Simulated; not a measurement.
# A GaN/AlN heterostructure: alignment and tunnelling, part 2 of 6

Is the second crystal in GaN/AlN a barrier for electrons, for holes, or both? The lead is GaN zinc blende(001) and the layer set into it AlN zinc blende(001), on a common net of side 3.164 Å (-1.7 % and +1.7 % against typed lattice constants near PBE's). Layer spacings come from each crystal relaxed along the normal on that net, and the joins take bond lengths estimated from both crystals. The first steps treat the bulk crystals alone. r2SCAN has lattice constants of its own, so the true strain differs. A measured valence offset exists (0.60 eV, GaN higher) and is compared at the end.

r2SCAN DFT, plane waves, PAW files (the session's first sound run).

So far. Step 3 (Band edges, strain -0.0166, crystal GaN zinc …): The searched edges give 2.18 eV, as on the mesh.

## Step 4: Relaxing along the normal, strain 0.0169, crystal AlN zinc blende(001)

System of this step: AlN. Symmetry: I-4m2, No. 119, tetragonal system. Conventional cell: a = 3.164 Å, b = 3.164 Å, c = 4.348 Å, α = 90.00°, β = 90.00°, γ = 90.00°. Nearest to Al lie 4 N at 1.92 Å. N has 4 Al at 1.92 Å nearest. Farther neighbours and most contacts between anions are not listed.

The crystal is held to the common net and relaxed along the normal.

input.yaml reads:

```yaml
crystal:
  lattice:
    - [3.164, 0.0, 0.0]
    - [0.0, 3.164, 0.0]
    - [0.0, 0.0, 4.3477998021]
  atoms:
    - { symbol: Al, position: [0.0, 0.0, 0.0] }
    - { symbol: "N", position: [0.5, 0.0, 0.25] }
    - { symbol: Al, position: [0.5, 0.5, 0.5] }
    - { symbol: "N", position: [0.0, 0.5, 0.75] }
kpoints:
  mp_grid: { grid: [8, 8, 6] }
scf:
  occupations: { method: fixed }
  max_iter: 120
hamiltonian:
  xc: r2scan
output: {}
relax:
  f_tol: 0.01
  max_steps: 40
  cell: { fix: [a, b, angles] }
```

Run with:

```console
> dft run input.yaml --threads 4 --pin off --max-ram 16384MiB --backend cpu --events-out ev --progress --plain --runs-dir out
```

Numbers of over 12 decimals in the logs are rounded to 6 here.

Output:

```text
[...]
Crystal: 4 atoms, lattice volume = 43.525 Å³
Basis set: ecut = 500 eV, 1083 PW (Γ), exchange–correlation on 96×96×128 points (64 copies of the dense FFT grid, shifted against one another)
Bands: 12, of which v1, the nominal top of the filled ones, is band 8 counted from 1 (7 counted from 0)
Symmetry: 16 space group operations
[...]
k-points: 60 of 384 (time reversal used)
[...]
SCF iter   1: F=—  HF=-1856.684632 eV  |F-HF|=—  |Δ(HF+E_count)|=         —  Δρ=6.86e-3  dr2=2.25e-2  dr2_τ=2.78e-1  ethr=1.77e-3  ⟨swp⟩=5.2  Hψ=4017  notcnv=0  defer=118
[...]
SCF iter   6: F=-1856.815908 eV  HF=-1856.815908 eV  |F-HF|=3.18e-8  |Δ(HF+E_count)|=   1.42e-7  Δρ=1.34e-5  dr2=9.23e-8  dr2_τ=1.80e-9  ethr=6.25e-10  ⟨swp⟩=4.0  Hψ=2400  notcnv=0
SCF 1 converged in 6 iterations: F = -1856.815908 eV  dr2 = 9.23e-8
[...]
relax step   1: F+E_penalty+E_count = -1856.81590766 eV  Δ(F+E_penalty+E_count) = +0.000e0 eV  max|allowed force component| = 5.551e-17 eV/Å  Δτ_max = 0.0000 Å  P = -8.272 GPa  Ω = 43.525 Å³  fix = [a, b, alpha, beta, gamma]  reactions: a -9.593, b -9.593 GPa  (6 SCF iters, dr2 threshold 1.00e-7 eV, accepted)
Crystal: 4 atoms, lattice volume = 42.993 Å³
Basis set: ecut = 500 eV, 1067 PW (Γ), exchange–correlation on 96×96×128 points (64 copies of the dense FFT grid, shifted against one another)
[...]
SCF iter   5: F=-1856.829529 eV  HF=-1856.829529 eV  |F-HF|=2.10e-8  |Δ(HF+E_count)|=   1.12e-6  Δρ=1.10e-5  dr2=3.79e-8  dr2_τ=1.37e-9  ethr=2.50e-9  ⟨swp⟩=4.0  Hψ=2331  notcnv=0
SCF 2 converged in 5 iterations: F = -1856.829529 eV  dr2 = 3.79e-8
[...]
relax step   2: F+E_penalty+E_count = -1856.82952855 eV  Δ(F+E_penalty+E_count) = -1.362e-2 eV  max|allowed force component| = 1.752e-16 eV/Å  Δτ_max = 0.0000 Å  P = -6.095 GPa  Ω = 42.993 Å³  energy of the carried Pulay correction = +1.210e-4 eV  fix = [a, b, alpha, beta, gamma]  reactions: a -7.900, b -7.900 GPa  (5 SCF iters, dr2 threshold 4.00e-7 eV, accepted)
Crystal: 4 atoms, lattice volume = 42.572 Å³
[...]
SCF iter   5: F=-1856.832875 eV  HF=-1856.832875 eV  |F-HF|=1.42e-8  |Δ(HF+E_count)|=   7.81e-7  Δρ=9.25e-6  dr2=2.64e-8  dr2_τ=9.11e-10  ethr=2.50e-9  ⟨swp⟩=4.0  Hψ=2311  notcnv=0
SCF 3 converged in 5 iterations: F = -1856.832875 eV  dr2 = 2.64e-8
[...]
relax step   3: F+E_penalty+E_count = -1856.83287486 eV  Δ(F+E_penalty+E_count) = -3.346e-3 eV  max|allowed force component| = 1.936e-16 eV/Å  Δτ_max = 0.0000 Å  P = -4.299 GPa  Ω = 42.572 Å³  energy of the carried Pulay correction = +2.176e-4 eV  fix = [a, b, alpha, beta, gamma]  reactions: a -6.454, b -6.454 GPa  (5 SCF iters, dr2 threshold 4.00e-7 eV, accepted)
[...]
SCF iter   5: F=-1856.832640 eV  HF=-1856.832640 eV  |F-HF|=7.05e-12  |Δ(HF+E_count)|=  1.13e-10  Δρ=1.06e-7  dr2=5.99e-13  dr2_τ=5.53e-13  ethr=1.00e-12  ⟨swp⟩=4.0  Hψ=2380  notcnv=0
SCF 4 converged in 5 iterations: F = -1856.832640 eV  dr2 = 5.99e-13
relax step   4: F+E_penalty+E_count = -1856.83263978 eV  Δ(F+E_penalty+E_count) = +2.351e-4 eV  max|allowed force component| = 1.908e-16 eV/Å  Δτ_max = 0.0000 Å  P = -4.294 GPa  Ω = 42.572 Å³  fix = [a, b, alpha, beta, gamma]  reactions: a -6.450, b -6.450 GPa  stress off target by 1.67e-2 GPa on what of the cell is left free  SCF on the basis re-selected at this cell (its energy is not comparable with the rows above)  (5 SCF iters)
[...]
SCF converged after 5 iterations
Free energy (F): -1856.832640 eV
[...]
Internal energy: -1856.832640 eV  (E = F + TS)
E sigma→0 (E₀):  -1856.832640 eV
Fermi energy:    6.625927 eV
[...]
--- Stress (GPa, compression-positive) ---
       -6.449636       0.000000       0.000000
        0.000000      -6.449636       0.000000
        0.000000       0.000000       0.016664
  P = ⅓ Tr σ = -4.2942 GPa (-42.942 kbar)
--- Relaxed structure (3 steps of the walk, 3 accepted, 1 SCFs on fresh bases) ---
[...]
cell:  # Å, volume = 42.5721 Å³
    - [3.164, 0.0, 0]
    - [0.0, 3.164, 0.0]
    - [0, 0.0, 4.252581]
  atoms:
    - { symbol: Al, position: [0, 0, 0] }
    - { symbol: N, position: [0.5, 0.0, 0.25] }
    - { symbol: Al, position: [0.5, 0.5, 0.5] }
    - { symbol: N, position: [0, 0.5, 0.750000] }
```

It took 4.8 s on 4 threads of Arm Neoverse V2, shared host; peak memory 0.43 GiB; 18 s of CPU time.

Step by step:

```
step  energy less that of the first step (eV)  largest force component (eV/Å)  pressure (GPa)  volume (Å³)
   1                                   0.0000                          0.0000           -8.27        43.53
   2                                  -0.0136                          0.0000           -6.10        42.99
   3                                  -0.0170                          0.0000           -4.30        42.57
  4*                                  -0.0167                          0.0000           -4.29        42.57
```

Relaxation steps marked * repeat the geometry before them on a plane-wave basis chosen anew for their cell, so energy and pressure can jump there.

Forces are held to the 16 operations that the run works with; a distortion that breaks them can't arise in this run.

```
conventional cell, symmetrised  before  after  change
                         a (Å)   3.164  3.164  +0.0 %
                         b (Å)   3.164  3.164  +0.0 %
                         c (Å)   4.348  4.253  -2.2 %
              volume (Å³/atom)   10.88  10.64  -2.2 %
```

Final coordinates:

```xyz
4
Lattice="3.1640 0.0000 0.0000 0.0000 3.1640 0.0000 0.0000 0.0000 4.2526" Properties=species:S:1:pos:R:3 pbc="T T T"
Al    0.0000    0.0000    0.0000
N     1.5820    0.0000    1.0631
Al    1.5820    1.5820    2.1263
N     0.0000    1.5820    3.1894
```

Numbers from this step:

```
free energy  : -1856.8326 eV
Fermi energy : 6.626 eV
pressure     : -4.294 GPa
```

## Step 5: Band edges, strain 0.0169, crystal AlN zinc blende(001)

The band edges of the next crystal.

input.yaml: that of step 4 with these lines changed.

```diff
@@ -4,3 +4,3 @@
     - [0.0, 3.164, 0.0]
-    - [0.0, 0.0, 4.3477998021]
+    - [0.0, 0.0, 4.2525807271]
   atoms:
@@ -12,2 +12,3 @@
   mp_grid: { grid: [8, 8, 6] }
+  band_path: { path: [VBM, CBM], npoints: 24 }
 scf:
@@ -17,6 +18,7 @@
   xc: r2scan
-output: {}
-relax:
-  f_tol: 0.01
-  max_steps: 40
-  cell: { fix: [a, b, angles] }
+output:
+  eigenvalues: true
+checkpoint:
+  write: AlN.run
+  compress: false
+  write_wavefunctions: false
```

Output:

```text
[...]
Crystal: 4 atoms, lattice volume = 42.572 Å³
Basis set: ecut = 500 eV, 1067 PW (Γ), exchange–correlation on 96×96×128 points (64 copies of the dense FFT grid, shifted against one another)
Bands: 12, of which v1, the nominal top of the filled ones, is band 8 counted from 1 (7 counted from 0)
Symmetry: 16 space group operations
[...]
k-points: 60 of 384 (time reversal used)
[...]
SCF iter   1: F=—  HF=-1856.696604 eV  |F-HF|=—  |Δ(HF+E_count)|=         —  Δρ=6.89e-3  dr2=2.19e-2  dr2_τ=2.94e-1  ethr=1.77e-3  ⟨swp⟩=5.2  Hψ=4032  notcnv=0  defer=115
[...]
SCF iter   7: F=-1856.832640 eV  HF=-1856.832640 eV  |F-HF|=3.00e-9  |Δ(HF+E_count)|=   2.37e-9  Δρ=3.54e-6  dr2=6.49e-9  dr2_τ=1.25e-10  ethr=6.25e-10  ⟨swp⟩=2.0  Hψ=1440  notcnv=0
SCF 1 converged in 7 iterations: F = -1856.832640 eV  dr2 = 6.49e-9
[...]
SCF converged after 7 iterations
Free energy (F): -1856.832640 eV
[...]
Internal energy: -1856.832640 eV  (E = F + TS)
E sigma→0 (E₀):  -1856.832640 eV
Fermi energy:    6.625870 eV
[...]
--- Band table (eV; the first three rows and the last of 60) ---
  k-point 0: bands = [... 4 lower, 4.4255, 6.4303, 6.4303, 6.6259, 10.2863, 11.1368, 15.2980, 19.7606]
  k-point 1: bands = [... 4 lower, 4.5373, 6.0172, 6.2661, 6.2661, 10.7653, 11.8245, 15.5106, 19.2579]
  k-point 2: bands = [... 4 lower, 4.8557, 4.8557, 5.8455, 5.8455, 12.0008, 13.0037, 16.1366, 18.1880]
  k-point 59: bands = [... 4 lower, 3.0349, 3.0349, 3.8295, 3.8295, 13.5224, 13.5224, 18.7222, 18.7222]
```

It took 3.7 s on 4 threads; peak memory 0.4 GiB.

This step gave:

* gap on the k-mesh: 3.660 eV
* gap on path: 3.660 eV, by band count; negative where bands overlap

Levels at VBM (eV): -4.70, -2.20, -2.20, -0.20, -0.20, 0.00, 3.66, 4.51.

The searched edges give 3.66 eV, as on the mesh.

## Step 6: T(E) of the stack, stack GaN 16 / AlN 2, barrier thickness 2.15 Å

This step: r2SCAN DFT, plane waves, PAW files; ballistic transmission by layer matching, the first crystal as both leads.

System of this step: GaN (16) / AlN (2). The cell holds 18 atoms: 9 N, 8 Ga and 1 Al. Cell: a = 3.164 Å, b = 3.164 Å, c = 20.340 Å, α = 85.5°, β = 85.5°, γ = 90.0°. Regions: 0: GaN, 16 atoms (8 N and 8 Ga); 1: AlN, 2 atoms (1 N and 1 Al). The structure's axis is c.

The layer is set into the first crystal, whose middle serves as both leads. T(E) is solved over a window about the lead's gap, at the wavevectors (0, 0).

input.yaml reads:

```yaml
crystal:
  lattice:
    - [3.164, 0.0, 0.0]
    - [0.0, 3.164, 0.0]
    - [1.582, 1.582, 20.2168765374]
  atoms:
    - { symbol: "N", position: [0.5, 0.0, 0.0] }
    - { symbol: Ga, position: [0.4720376984, 0.4720376984, 0.0559246032] }
    - { symbol: "N", position: [-0.0559246032, 0.4440753968, 0.1118492065] }
    - { symbol: Ga, position: [-0.0838869048, -0.0838869048, 0.1677738097] }
    - { symbol: "N", position: [0.3881507935, -0.1118492065, 0.2236984129] }
    - { symbol: Ga, position: [0.3601884919, 0.3601884919, 0.2796230161] }
    - { symbol: "N", position: [-0.1677738097, 0.3322261903, 0.3355476194] }
    - { symbol: Ga, position: [-0.1957361113, -0.1957361113, 0.3914722226] }
    - { symbol: "N", position: [0.2763015871, -0.2236984129, 0.4473968258] }
    - { symbol: Ga, position: [0.2483392855, 0.2483392855, 0.5033214291] }
    - { symbol: "N", position: [-0.2796230161, 0.2203769839, 0.5592460323] }
    - { symbol: Ga, position: [-0.3075853178, -0.3075853178, 0.6151706355] }
    - { symbol: "N", position: [0.1644523806, -0.3355476194, 0.6710952387] }
    - { symbol: Ga, position: [0.136490079, 0.136490079, 0.727019842] }
    - { symbol: "N", position: [-0.3914722226, 0.1085277774, 0.7829444452] }
    - { symbol: Ga, position: [-0.4194345242, -0.4194345242, 0.8388690484] }
    - { symbol: "N", position: [0.053212508, -0.446787492, 0.893574984] }
    - { symbol: Al, position: [0.0269190007, 0.0269190007, 0.9461619986] }
kpoints:
  mp_grid: { grid: [8, 8, 1] }
scf:
  occupations: { method: fixed }
  max_iter: 120
hamiltonian:
  xc: r2scan
output:
  eigenvalues: true
  transmission:
    leads: [[7, 9]]
    kpoints: [[0.0, 0.0]]
    e_range: [-1.5, 4.2]
    de: 0.07
  write_potential: true
  write_density: true
  volumetric_format: npy
```

Output:

```text
Warning: crystal.symmetry: narrowed to the stabiliser of the k-point mesh — unitary ops 4 → 1; excluded 3 operations that carry a point of the 8×8×1 mesh (shift [0, 0, 0]) off the mesh (the run samples exactly the mesh kpoints.mp_grid names, as under crystal.symmetry.detect: false, and its converged state has the mesh's symmetry, not the crystal's; ε∞, the Born charges and the force constants of a linear response (`dielectric:` by the response, `phonons.method: dfpt`) are averaged over those of the crystal's operations that the state keeps within a tolerance, where `mesh_tensors`, `unaveraged_element` or `gamma_mean_max_change_ev_ang2` stands beside them; [rest of the remark cut]
[...]
Crystal: 18 atoms, lattice volume = 202.389 Å³
Basis set: ecut = 500 eV, 5105 PW (Γ), exchange–correlation on 96×96×600 points (64 copies of the dense FFT grid, shifted against one another)
Bands: 94, of which v1, the nominal top of the filled ones, is band 76 counted from 1 (75 counted from 0)
Symmetry: 1 space group operations
k-points: 34 of 64 (time reversal used)
[...]
SCF iter   1: F=—  HF=-34339.060664 eV  |F-HF|=—  |Δ(HF+E_count)|=         —  Δρ=1.19e-2  dr2=1.27e-1  dr2_τ=9.21e-1  ethr=1.77e-3  ⟨swp⟩=4.6  Hψ=10086  notcnv=0  defer=519
[...]
SCF iter   8: F=-34339.382779 eV  HF=-34339.382779 eV  |F-HF|=2.19e-8  |Δ(HF+E_count)|=   1.29e-7  Δρ=5.12e-6  dr2=5.30e-8  dr2_τ=2.76e-9  ethr=6.58e-11  ⟨swp⟩=12.4  Hψ=13620  notcnv=0
SCF 1 converged in 8 iterations: F = -34339.382779 eV  dr2 = 5.30e-8
[...]
transmission: 4 of 29 steps passed
transmission: 12 of 29 steps passed
[...]
transmission: 29 of 29 steps passed
SCF converged after 8 iterations
Free energy (F): -34339.382779 eV
[...]
Internal energy: -34339.382779 eV  (E = F + TS)
E sigma→0 (E₀):  -34339.382779 eV
Fermi energy:    9.284089 eV
[...]
--- Band table (eV; the first three rows and the last of 34) ---
  k-point 0: bands = [... 72 lower, 8.9597, 9.2082, 9.2823, 9.2841, 11.6508, 12.7944, 13.0066, 13.1339, ... 14 higher]
  k-point 1: bands = [... 72 lower, 8.9488, 8.9734, 9.0464, 9.2397, 12.5085, 13.1685, 13.4006, 13.7064, ... 14 higher]
  k-point 2: bands = [... 72 lower, 8.6905, 8.7113, 8.8888, 9.0883, 13.8078, 13.9131, 14.1047, 14.7026, ... 14 higher]
  k-point 33: bands = [... 72 lower, 6.4030, 6.4044, 6.5008, 6.5127, 12.9665, 13.1852, 13.3624, 13.9615, ... 14 higher]
--- Transmission ---
  basis      : 101 plane waves across, 29 finite elements along
  points     : 1, as listed
  energies   : 82 from -1.500000 to 4.170000 eV about the Fermi level, 0.070000 eV apart; the leads are filled to 1.183365 eV, and channels, transmission and decay are at 1.160000 eV
  crystal 0  : Ga1N1, at the sites [7, 9], period 2.2612 Å, over 18.09 Å; its Hamiltonian steps by up to 1.4 meV
    offset         : up to 0.0000 Å between an atom of the period and one for which it stands
    channels       : 0.000000e0 a spin
    conductance    : none, the energies end too early or step too widely for 300 K: set another output.transmission.e_range or a lower de, or, where they end at an eighth of basis.ecutwfc, a higher one
    slowest decay  : 0.1605 /Å at (0.0000, 0.0000)
  junction   : crystal 0 to crystal 0, 10.12 to 28.08 Å
    transmission   : 0.000000e0 a spin
[...]
```

The job ended after 35 s (4 threads; peak memory 1.4 GiB).

A gap read on the k-mesh alone can miss the band edges.

Numbers from this step:

```yaml
free_energy: -34339.3828 eV
fermi_energy: 9.284 eV
gap_on_the_k_mesh: 2.367 eV
potential_step_in_the_lower_lead: 1.4 meV
slowest_decay_in_the_lead_at_its_filling_level: 0.1605 Å⁻¹
```

One spin. The transmission, mean over the listed wavevectors by energy, zero at the highest filled level on the SCF mesh:

```
energy (eV)  transmission, mean over the listed wavevectors
      -1.50                                            2.17
      -1.29                                            2.12
      -1.08                                            2.05
      -0.94                                            2.00
      -0.73                                            1.89
      -0.52                                            1.75
      -0.31                                            1.52
      -0.10                                            1.05
      -0.03                                           0.694
       0.04                                          0.0828
       0.25                                               0
       0.46                                               0
       0.67                                               0
       0.88                                               0
       1.02                                               0
       1.23                                               0
       1.44                                               0
       1.65                                               0
       1.79                                               0
       2.00                                               0
       2.21                                               0
       2.42                                           0.592
       2.63                                           0.744
       2.77                                           0.788
       2.98                                           0.827
       3.19                                           0.849
       3.40                                           0.857
       3.61                                           0.834
       3.75                                           0.350
       3.96                                            1.45
       4.17                                            1.74
```

Lower lead, k parallel (0, 0); values up to 1.5 1/Å, a degenerate pair printed once or twice; energies at which all values exceed this have no row. The Im kz of the slowest decaying states by energy, zero at the highest filled level on the SCF mesh:

```
energy (eV)  decay 1 (Å⁻¹)  decay 2 (Å⁻¹)  decay 3 (Å⁻¹)  decay 4 (Å⁻¹)
     -1.500           1.01              -              -              -
     -1.010          0.947              -              -              -
     -0.520          0.890              -              -              -
     -0.030          0.834              -              -              -
      0.530          0.136          0.309          0.309          0.768
      1.020          0.160          0.424          0.424          0.709
      1.510          0.151          0.500          0.500          0.646
      2.000          0.101          0.556          0.556          0.578
      2.490          0.500          0.598          0.598           1.36
      2.980          0.406          0.631          0.631           1.28
      3.470          0.277          0.655          0.655           1.20
      4.030          0.676          0.676           1.11              -
```

Lower lead, k parallel (0, 0). Table of Re kz of states that move upwards by energy, zero at the highest filled level on the SCF mesh:

```
energy (eV)  channel 1 (Å⁻¹)  channel 2 (Å⁻¹)  channel 3 (Å⁻¹)
      -1.50           -0.706           -0.706           -0.355
      -1.36           -0.661           -0.661           -0.331
      -1.22           -0.616           -0.616           -0.307
      -1.01           -0.549           -0.549           -0.270
      -0.87           -0.504           -0.503           -0.245
      -0.73           -0.457           -0.457           -0.219
      -0.59           -0.408           -0.408           -0.192
      -0.45           -0.357           -0.357           -0.164
      -0.24           -0.269           -0.269           -0.116
      -0.10           -0.195           -0.195          -0.0751
      -0.03           -0.146           -0.146          -0.0456
       0.04          -0.0738          -0.0737                -
       0.18                -                -                -
       0.32                -                -                -
       0.46                -                -                -
       0.67                -                -                -
       0.81                -                -                -
       0.95                -                -                -
       1.09                -                -                -
       1.23                -                -                -
       1.44                -                -                -
       1.58                -                -                -
       1.72                -                -                -
       1.86                -                -                -
       2.00                -                -                -
       2.21                -                -                -
       2.35           0.0698                -                -
       2.49            0.111                -                -
       2.63            0.143                -                -
       2.77            0.172                -                -
       2.91            0.199                -                -
       3.12            0.237                -                -
       3.26            0.262                -                -
       3.40            0.286                -                -
       3.54            0.310                -                -
       3.68            0.335                -                -
       3.89            -1.33            0.371                -
       4.03            -1.21            0.396                -
       4.17            -1.14            0.422                -
```

At the listed wavevectors the lead's channels close after +0.04 eV and open again at +2.28 eV (grid energies). At +2.48 eV, 0.2 eV over the upper of these grid energies, the mean transmission is 0.65, and at -0.16 eV it is 1.2. In the worse lead the potential repeats within 1.4 meV, which the program lets pass.

(Continued in part 3 of 6.)

[Logs are printed without paths, hosts, clocks, repeated set-up lines and the standing remarks that a program may print on its own settings, such as how far it seeks lower states.]

[Hosts, paths, dates, database ids (printed as entryN), source tags and the programs' standing remarks are cut or masked in the printed files.]
